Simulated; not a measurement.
## Σ3 (111) boundary in fcc Al with P (substitutional): structure and resistance

Aim: the relaxed structure and the specific resistance of the Σ3 (111) boundary in fcc Al with P (substitutional).

Calculated with an electronic-structure code; plane-wave DFT, PBE, PAW files; relaxation of a bicrystal slab with its lowest layers held; PAW set soft_1, in the first sound run; inputs show where later runs differ.

## Step 1: Starting point

The cell holds 16 atoms: 15 Al and 1 P. Cell: a = 5.725 Å, b = 2.862 Å, c = 27.360 Å, α = 90.0°, β = 90.0°, γ = 120.0°. It derives from Al. built on the (1 1 1) plane; 2 overlapping atoms removed and the grains opened by 0 Å. Vacuum lies along c.

## Step 2: Relaxing the bicrystal

The boundary is built by mirroring the lower grain in the boundary plane and removing any atoms that overlap; then the P is put in at the boundary. A thin bicrystal slab is relaxed first, with the lowest layers held and the upper grain free to shift and open.

The input, input.yaml:

```yaml
crystal:
  lattice:
    - [5.724694074, 0.0, 0.0]
    - [-1.4311735185, 2.4788652485, 0.0]
    - [0.0, 0.0, 27.3596759844]
  atoms:
    - { symbol: Al, position: [0.5, 0.0, 0.1827507023] }
    - { symbol: Al, position: [0.0, 0.0, 0.1827507023] }
    - { symbol: Al, position: [0.6666666667, 0.6666666667, 0.2681719101] }
    - { symbol: Al, position: [0.1666666667, 0.6666666667, 0.2681719101] }
    - { symbol: Al, position: [0.8333333333, 0.3333333333, 0.353593118] }
    - { symbol: Al, position: [0.3333333333, 0.3333333333, 0.353593118] }
    - { symbol: P, position: [0.0, 0.0, 0.4390143258] }
    - { symbol: Al, position: [0.5, 0.0, 0.4390143258] }
    - { symbol: Al, position: [0.8333333333, 0.3333333333, 0.5244355337] }
    - { symbol: Al, position: [0.3333333333, 0.3333333333, 0.5244355337] }
    - { symbol: Al, position: [0.6666666667, 0.6666666667, 0.6098567416] }
    - { symbol: Al, position: [0.1666666667, 0.6666666667, 0.6098567416] }
    - { symbol: Al, position: [0.5, 0.0, 0.6952779494] }
    - { symbol: Al, position: [0.0, 0.0, 0.6952779494] }
    - { symbol: Al, position: [0.3333333333, 0.3333333334, 0.7806991573] }
    - { symbol: Al, position: [0.8333333333, 0.3333333334, 0.7806991573] }
kpoints:
  mp_grid: { grid: [9, 9, 1] }
hamiltonian:
  xc: pbe
  pseudopotentials: { kind: paw, paw: { folder: soft_1 } }
scf:
  occupations: { method: fermi_dirac, width: 0.1 }
relax:
  f_tol: 0.03
  max_steps: 80
  constraints: [{ sites: [0, 1, 2, 3] }]
```

The run is started by

```bash
$ dft run input.yaml --threads 4 --pin off --max-ram 15360MiB --backend cpu --events-out ev --progress --plain --runs-dir out
```

Numbers of over 12 decimals in the logs are rounded to 6 here.

Output:

```text
Engine: dft, aarch64-unknown-linux-gnu
Pseudopotentials: kind: paw
Pseudopotential: Al, paw, valence charge 3, recommended cutoff 420 eV (normal), soft_1/Al.paw
Pseudopotential: P, paw, valence charge 5, recommended cutoff 420 eV (normal), soft_1/P.paw
Functional definition: PBE
  parameter kappa = 0.804
  parameter beta = 0.066725
  exchange = pbe_x(kappa = kappa, mu = beta*pi^2/3)
  correlation = pbe_c(beta = beta)
Crystal: 16 atoms, lattice volume = 388.254 Å³
Basis set: ecut = 420 eV, 7655 PW (Γ), exchange–correlation on 80×40×384 points (8 copies of the dense FFT grid, shifted against one another)
Bands: 41, of which v1, the nominal top of the filled ones, is band 25 counted from 1 (24 counted from 0)
Symmetry: 2 space group operations
Space group: Pm (ITA 6), of the structure as read, at distance tolerance 7.3e-5 Å
k-points: 25 of 81 (time reversal used)
Non-local potential: Al, projectors of the file, l = 0: 2, l = 1: 2, l = 2: 1
Non-local potential: P, projectors of the file, l = 0: 2, l = 1: 2, l = 2: 1
PAW form: soft (Blöchl's): semilocal exchange-correlation on the pseudo side does not see the compensation charge
PAW one-centre angular grid: Al, 110 points (default); XC on 64 Gauss nodes
PAW one-centre angular grid: P, 110 points (default); XC on 64 Gauss nodes
Initial density: superposition of atomic densities (neutral atoms: chi_scale 0, normalization atom)
Initial wavefunctions: pseudopotential atomic-orbital guess
Functional: x = pbe(κ = 0.804, μ = 0.219515), c = pbe(β = 0.066725)
SCF iter   1: F=—  HF=-8817.938908 eV  |F-HF|=—  |Δ(HF+E_count)|=         —  Δρ=2.14e-2  dr2=1.35e1  ethr=3.10e-3  ⟨swp⟩=10.6  Hψ=6501  notcnv=0  defer=8
preconditioner: auto → LDOS  [metal: Δε(μ)=0.047 eV  Ē_g=6.853 eV  σ=0.100 eV  W_gap=0.12  n_scr=42 (ndim 8)  ℏωp=13.3 eV  f_vac=0.224  D(μ)=6.70/eV (n_scr^D=36)  β→1.0]
SCF iter   2: F=—  HF=-8816.448038 eV  |F-HF|=—  |Δ(HF+E_count)|=    1.49e0  Δρ=8.44e-3  dr2=1.62e0  ethr=3.10e-3  ⟨swp⟩=5.5  Hψ=2743  notcnv=0  defer=50
SCF iter   3: F=—  HF=-8816.358441 eV  |F-HF|=—  |Δ(HF+E_count)|=   8.96e-2  Δρ=1.86e-3  dr2=9.37e-2  ethr=3.10e-3  ⟨swp⟩=3.8  Hψ=1742  notcnv=0  defer=45
SCF iter   4: F=—  HF=-8816.352784 eV  |F-HF|=—  |Δ(HF+E_count)|=   5.66e-3  Δρ=4.00e-4  dr2=3.38e-3  ethr=1.87e-4  ⟨swp⟩=2.6  Hψ=1598  notcnv=0  defer=48
SCF iter   5: F=—  HF=-8816.352840 eV  |F-HF|=—  |Δ(HF+E_count)|=   5.63e-5  Δρ=1.21e-4  dr2=2.36e-4  ethr=6.76e-6  ⟨swp⟩=2.2  Hψ=1534  notcnv=0  defer=47
SCF iter   6: F=—  HF=-8816.352859 eV  |F-HF|=—  |Δ(HF+E_count)|=   1.87e-5  Δρ=4.71e-5  dr2=2.70e-5  ethr=4.73e-7  ⟨swp⟩=2.5  Hψ=1686  notcnv=0  defer=45
SCF iter   7: F=-8816.352859 eV  HF=-8816.352859 eV  |F-HF|=2.86e-7  |Δ(HF+E_count)|=   1.35e-7  Δρ=7.96e-6  dr2=7.94e-7  ethr=4.50e-8  ⟨swp⟩=4.9  Hψ=3200  notcnv=0
SCF 1 converged in 7 iterations: F = -8816.352859 eV  dr2 = 7.94e-7
  greatest PAW one-centre occupation: 0.826 electrons in one spin orbital (limit 2), on the P atom at site 6 (counted from 0), in its partial waves of l = 0
relax step   1: F+E_penalty+E_count = -8816.35285857 eV  Δ(F+E_penalty+E_count) = +0.000e0 eV  max|allowed force component| = 8.841e-2 eV/Å  Δτ_max = 0.0000 Å  (7 SCF iters, dr2 threshold 2.25e-5 eV, accepted)
Initial density: handed on by an earlier stage of this run
Initial wavefunctions: those handed on with the density
iter 1 solved again at ethr=1.04e-4 eV; its pass at ethr=3.10e-3 eV (dr2=5.18e-2 eV) is discarded
SCF iter   1: F=—  HF=-8816.364356 eV  |F-HF|=—  |Δ(HF+E_count)|=         —  Δρ=1.07e-3  dr2=5.69e-2  ethr=1.04e-4  ⟨swp⟩=1.4  Hψ=3378  notcnv=0  defer=43
preconditioner: auto → LDOS  [metal: Δε(μ)=0.023 eV  Ē_g=6.743 eV  σ=0.100 eV  W_gap=0.06  n_scr=42 (ndim 8)  ℏωp=13.3 eV  f_vac=0.238  D(μ)=7.17/eV (n_scr^D=36)  β→1.0]
SCF iter   2: F=—  HF=-8816.361834 eV  |F-HF|=—  |Δ(HF+E_count)|=   2.52e-3  Δρ=3.34e-4  dr2=1.19e-3  ethr=1.04e-4  ⟨swp⟩=1.5  Hψ=1042  notcnv=0  defer=43
SCF iter   3: F=—  HF=-8816.361548 eV  |F-HF|=—  |Δ(HF+E_count)|=   2.86e-4  Δρ=1.46e-4  dr2=2.94e-4  ethr=2.39e-6  ⟨swp⟩=2.8  Hψ=2008  notcnv=0  defer=43
SCF iter   4: F=—  HF=-8816.361482 eV  |F-HF|=—  |Δ(HF+E_count)|=   6.61e-5  Δρ=1.90e-5  dr2=2.38e-6  ethr=5.89e-7  ⟨swp⟩=2.4  Hψ=1512  notcnv=0  defer=43
SCF iter   5: F=—  HF=-8816.361473 eV  |F-HF|=—  |Δ(HF+E_count)|=   9.49e-6  Δρ=5.83e-6  dr2=2.25e-7  ethr=2.00e-10  ⟨swp⟩=6.8  Hψ=4587  notcnv=0
SCF iter   6: F=-8816.361473 eV  HF=-8816.361473 eV  |F-HF|=8.34e-9  |Δ(HF+E_count)|=   9.22e-8  Δρ=1.53e-6  dr2=1.64e-8  ethr=2.00e-10  ⟨swp⟩=5.0  Hψ=3312  notcnv=0
SCF 2 converged in 6 iterations: F = -8816.361473 eV  dr2 = 1.64e-8
  greatest PAW one-centre occupation: 0.825 electrons in one spin orbital (limit 2), on the P atom at site 6 (counted from 0), in its partial waves of l = 0
relax step   2: F+E_penalty+E_count = -8816.36147288 eV  Δ(F+E_penalty+E_count) = -8.614e-3 eV  max|allowed force component| = 1.003e-1 eV/Å  Δτ_max = 0.0442 Å  (6 SCF iters, accepted)
iter 1 solved again at ethr=1.19e-4 eV; its pass at ethr=3.10e-3 eV (dr2=5.94e-2 eV) is discarded
SCF iter   1: F=—  HF=-8816.378448 eV  |F-HF|=—  |Δ(HF+E_count)|=         —  Δρ=1.92e-3  dr2=8.11e-2  ethr=1.19e-4  ⟨swp⟩=1.9  Hψ=5150  notcnv=0  defer=37
eigensolver tolerance schedule calibrated: the retry pair's looser diagonalisation under-reported the residual by θ = 0.27 (0.19/decade); ethr = c·dr2/N_el runs at the constant in force after the calibration composes with the one it found (an armed cap, an earlier calibration), c = 2.8e-2
preconditioner: auto → LDOS  [metal: Δε(μ)=0.027 eV  Ē_g=6.748 eV  σ=0.100 eV  W_gap=0.07  n_scr=42 (ndim 8)  ℏωp=13.3 eV  f_vac=0.238  D(μ)=7.18/eV (n_scr^D=36)  β→1.0]
SCF iter   2: F=—  HF=-8816.374116 eV  |F-HF|=—  |Δ(HF+E_count)|=   4.33e-3  Δρ=4.63e-4  dr2=1.71e-3  ethr=4.57e-5  ⟨swp⟩=2.3  Hψ=1501  notcnv=0  defer=37
SCF iter   3: F=—  HF=-8816.374218 eV  |F-HF|=—  |Δ(HF+E_count)|=   1.02e-4  Δρ=2.49e-4  dr2=7.57e-4  ethr=9.63e-7  ⟨swp⟩=3.2  Hψ=2067  notcnv=0  defer=37
SCF iter   4: F=—  HF=-8816.374019 eV  |F-HF|=—  |Δ(HF+E_count)|=   1.99e-4  Δρ=4.29e-5  dr2=9.78e-6  ethr=4.27e-7  ⟨swp⟩=2.3  Hψ=1638  notcnv=0  defer=37
SCF iter   5: F=—  HF=-8816.374028 eV  |F-HF|=—  |Δ(HF+E_count)|=   9.12e-6  Δρ=8.72e-6  dr2=2.84e-7  ethr=5.51e-9  ⟨swp⟩=3.0  Hψ=2214  notcnv=0  defer=37
SCF iter   6: F=-8816.374029 eV  HF=-8816.374029 eV  |F-HF|=1.77e-8  |Δ(HF+E_count)|=   3.88e-7  Δρ=2.08e-6  dr2=2.62e-8  ethr=5.64e-11  ⟨swp⟩=5.0  Hψ=3530  notcnv=0
SCF 3 converged in 6 iterations: F = -8816.374029 eV  dr2 = 2.62e-8
  greatest PAW one-centre occupation: 0.824 electrons in one spin orbital (limit 2), on the P atom at site 6 (counted from 0), in its partial waves of l = 0
relax step   3: F+E_penalty+E_count = -8816.37402863 eV  Δ(F+E_penalty+E_count) = -1.256e-2 eV  max|allowed force component| = 5.595e-2 eV/Å  Δτ_max = 0.1488 Å  (6 SCF iters, accepted)
[... from here on, the SCF cycles and remarks between the steps are left out ...]
relax step   4: F+E_penalty+E_count = -8816.38457922 eV  Δ(F+E_penalty+E_count) = -1.055e-2 eV  max|allowed force component| = 7.204e-2 eV/Å  Δτ_max = 0.2000 Å  (6 SCF iters, dr2 threshold 9.74e-7 eV, accepted)
relax step   5: F+E_penalty+E_count = -8816.38796991 eV  Δ(F+E_penalty+E_count) = -3.391e-3 eV  max|allowed force component| = 4.867e-2 eV/Å  Δτ_max = 0.0494 Å  (5 SCF iters, dr2 threshold 1.61e-6 eV, accepted)
relax step   6: F+E_penalty+E_count = -8816.39047126 eV  Δ(F+E_penalty+E_count) = -2.501e-3 eV  max|allowed force component| = 1.798e-2 eV/Å  Δτ_max = 0.0523 Å  (5 SCF iters, dr2 threshold 1.08e-6 eV, accepted)
relax step   7: F+E_penalty+E_count = -8816.39047142 eV  Δ(F+E_penalty+E_count) = -1.669e-7 eV  max|allowed force component| = 1.792e-2 eV/Å  Δτ_max = 0.0000 Å  (3 SCF iters, accepted)
relax step   8: F+E_penalty+E_count = -8816.39557881 eV  Δ(F+E_penalty+E_count) = -5.107e-3 eV  max|allowed force component| = 5.244e-2 eV/Å  Δτ_max = 0.1420 Å  (6 SCF iters, accepted)
relax step   9: F+E_penalty+E_count = -8816.40692740 eV  Δ(F+E_penalty+E_count) = -1.135e-2 eV  max|allowed force component| = 4.637e-2 eV/Å  Δτ_max = 0.1913 Å  (6 SCF iters, dr2 threshold 2.73e-6 eV, accepted)
relax step  10: F+E_penalty+E_count = -8816.41981114 eV  Δ(F+E_penalty+E_count) = -1.288e-2 eV  max|allowed force component| = 3.848e-2 eV/Å  Δτ_max = 0.1938 Å  (5 SCF iters, dr2 threshold 1.68e-6 eV, accepted)
relax step  11: F+E_penalty+E_count = -8816.43031016 eV  Δ(F+E_penalty+E_count) = -1.050e-2 eV  max|allowed force component| = 5.373e-2 eV/Å  Δτ_max = 0.1954 Å  (5 SCF iters, dr2 threshold 1.02e-6 eV, accepted)
relax step  12: F+E_penalty+E_count = -8816.43734939 eV  Δ(F+E_penalty+E_count) = -7.039e-3 eV  max|allowed force component| = 4.681e-2 eV/Å  Δτ_max = 0.1941 Å  (5 SCF iters, dr2 threshold 1.99e-6 eV, accepted)
relax step  13: F+E_penalty+E_count = -8816.43753495 eV  Δ(F+E_penalty+E_count) = -1.856e-4 eV  max|allowed force component| = 1.020e-1 eV/Å  Δτ_max = 0.1952 Å  (6 SCF iters, dr2 threshold 1.66e-6 eV, accepted)
relax step  14: F+E_penalty+E_count = -8816.43964806 eV  Δ(F+E_penalty+E_count) = -2.113e-3 eV  max|allowed force component| = 2.844e-2 eV/Å  Δτ_max = 0.0188 Å  (4 SCF iters, dr2 threshold 7.90e-6 eV, accepted)
iter 1 solved again at ethr=4.10e-9 eV; its pass at ethr=3.10e-3 eV (dr2=2.05e-6 eV) is discarded
SCF iter   1: F=—  HF=-8816.439632 eV  |F-HF|=—  |Δ(HF+E_count)|=         —  Δρ=1.17e-5  dr2=2.05e-6  ethr=4.10e-9  ⟨swp⟩=1.8  Hψ=2682  notcnv=0  defer=50
preconditioner: auto → LDOS  [metal: Δε(μ)=0.037 eV  Ē_g=6.755 eV  σ=0.100 eV  W_gap=0.09  n_scr=42 (ndim 8)  ℏωp=13.3 eV  f_vac=0.239  D(μ)=6.69/eV (n_scr^D=36)  β→1.0]
SCF iter   2: F=—  HF=-8816.439649 eV  |F-HF|=—  |Δ(HF+E_count)|=   1.78e-5  Δρ=5.78e-6  dr2=3.22e-7  ethr=4.10e-9  ⟨swp⟩=2.9  Hψ=1614  notcnv=0  defer=50
SCF iter   3: F=-8816.439649 eV  HF=-8816.439649 eV  |F-HF|=2.64e-8  |Δ(HF+E_count)|=   5.09e-8  Δρ=1.57e-6  dr2=3.44e-8  ethr=2.00e-10  ⟨swp⟩=5.1  Hψ=3631  notcnv=0
SCF 15 converged in 3 iterations: F = -8816.439649 eV  dr2 = 3.44e-8
relax step  15: F+E_penalty+E_count = -8816.43964941 eV  Δ(F+E_penalty+E_count) = -1.358e-6 eV  max|allowed force component| = 2.871e-2 eV/Å  Δτ_max = 0.0000 Å  (3 SCF iters, accepted)
SCF converged after 3 iterations
Free energy (F): -8816.439649 eV
Harris-Foulkes:  -8816.439649 eV  (|F-HF|=2.64e-8)
Internal energy: -8816.217758 eV  (E = F + TS)
E sigma→0 (E₀):  -8816.328704 eV
Entropy (-TS):   -0.221891 eV (-13.868 meV/atom)
Fermi energy:    4.218299 eV
--- Per-component energies (eV) ---
  E_band       = -14.223300
  E_kinetic    = 396.483708
  E_local      = -8028.697711  (includes V_loc(G=0)·N_el)
  E_nonlocal   = 182.673099
  E_hartree    = 3993.243401
  E_xc         = -632.824421
  E_vxc        = -491.431578  (∫ρ·V_xc dr)
  E_paw        = -7598.665349  (= ΣΔE_a)
  E_vpaw       = -59.739500  (= ΣTr[D̂ρ^β])
  E_aug_tail   = -0.000031  (compensation charges beyond the density's cutoff)
  E_ewald      = 2871.569546
  E_smearing   = -0.221891  (= −TS)
  E_closure    = -0.000000  (closes the sum)
  Σ components = -8816.439649   (vs F -8816.439649, Δ=0.00e0)
--- Forces (eV/Å), atoms counted from 1 ---
  atom   1  Al     0.00133361     0.00076996    -0.08229544
  atom   2  Al     0.00345731     0.00199608    -0.02362151
  atom   3  Al    -0.01473763    -0.00850878    -0.00919495
  atom   4  Al     0.01630692     0.00941481     0.10268314
  atom   5  Al     0.01377314     0.00795192     0.00741356
  atom   6  Al    -0.01858687    -0.01073113     0.01139568
  atom   7  P      0.00372031     0.00214792    -0.01689061
  atom   8  Al    -0.00149035    -0.00086045     0.00646041
  atom   9  Al     0.00428692     0.00247505    -0.00414104
  atom  10  Al    -0.00784788    -0.00453098    -0.01868140
  atom  11  Al     0.00603184     0.00348248     0.02861205
  atom  12  Al    -0.00319892    -0.00184690     0.02216862
  atom  13  Al    -0.00129151    -0.00074565    -0.02870975
  atom  14  Al     0.00032447     0.00018733    -0.02682274
  atom  15  Al     0.00045764     0.00026422     0.01593079
  atom  16  Al    -0.00253644    -0.00146441     0.01567875
  max |Σ_I F_I| component: 1.45e-5 eV/Å
--- Relaxed structure (15 steps of the walk, 15 accepted, 0 SCFs on fresh bases) ---
  F+E_penalty+E_count = -8816.43964941 eV   max|allowed force component| = 2.871e-2 eV/Å
  atoms:
    - { symbol: Al, position: [0.500000, 2.2551405187698492e-17, 0.182751] }
    - { symbol: Al, position: [0.0, 0.0, 0.182751] }
    - { symbol: Al, position: [0.666667, 0.666667, 0.2681719101] }
    - { symbol: Al, position: [0.1666666667, 0.6666666667, 0.2681719101] }
    - { symbol: Al, position: [0.827041, 0.327041, 0.353091] }
    - { symbol: Al, position: [0.334655, 0.334655, 0.352809] }
    - { symbol: P, position: [0.014376, 0.014376, 0.429748] }
    - { symbol: Al, position: [0.507228, 0.00722799, 0.439324] }
    - { symbol: Al, position: [1.049817, 0.549817, 0.518262] }
    - { symbol: Al, position: [0.550048, 0.550048, 0.525029] }
    - { symbol: Al, position: [0.890722, 0.890722, 0.607061] }
    - { symbol: Al, position: [0.383950, 0.883950, 0.608402] }
    - { symbol: Al, position: [0.725970, 0.225970, 0.692249] }
    - { symbol: Al, position: [0.224300, 0.224300, 0.692964] }
    - { symbol: Al, position: [0.563411, 0.563411, 0.778066] }
    - { symbol: Al, position: [1.061714, 0.561714, 0.778713] }
```

Elapsed: 98 s, on 4 threads of Arm Neoverse V1, shared host; peak memory 0.89 GiB.

Step by step:

```
step  energy less that of the first step (eV)  largest force component (eV/Å)
   1                                   0.0000                          0.0884
   2                                  -0.0086                          0.1003
   3                                  -0.0212                          0.0559
   4                                  -0.0317                          0.0720
   5                                  -0.0351                          0.0487
   6                                  -0.0376                          0.0180
   7                                  -0.0376                          0.0179
   8                                  -0.0427                          0.0524
   9                                  -0.0541                          0.0464
  10                                  -0.0670                          0.0385
  11                                  -0.0775                          0.0537
  12                                  -0.0845                          0.0468
  13                                  -0.0847                          0.1020
  14                                  -0.0868                          0.0284
  15                                  -0.0868                          0.0287
```

Forces are held to the 2 operations that the run works with; a distortion that breaks them can't arise in this run.

The atoms that moved most (Å):

```
atom     dx     dy      dz  length
Al15  0.988  0.570  -0.072   1.143
Al16  0.981  0.566  -0.054   1.134
Al13  0.970  0.560  -0.083   1.123
Al14  0.963  0.556  -0.063   1.114
Al11  0.962  0.555  -0.076   1.113
 Al9  0.929  0.537  -0.169   1.086
Al12  0.933  0.539  -0.040   1.078
Al10  0.930  0.537   0.016   1.075
```

Numbers from this step:

* free energy: -8816.4396 eV
* energy at zero smearing: -8816.3287 eV
* Fermi energy: 4.218 eV

The largest force component on a free atom ends at 0.029 eV/Å, under the tolerance of 0.03, after 15 steps.

(Continued in part 2 of 2.)

[Logs are printed without paths, hosts, clocks, repeated set-up lines and the standing remarks that a program may print on its own settings, such as how far it seeks lower states.]

[Hosts, paths, dates, database ids (printed as entryN), source tags and the programs' standing remarks are cut or masked in the printed files.]
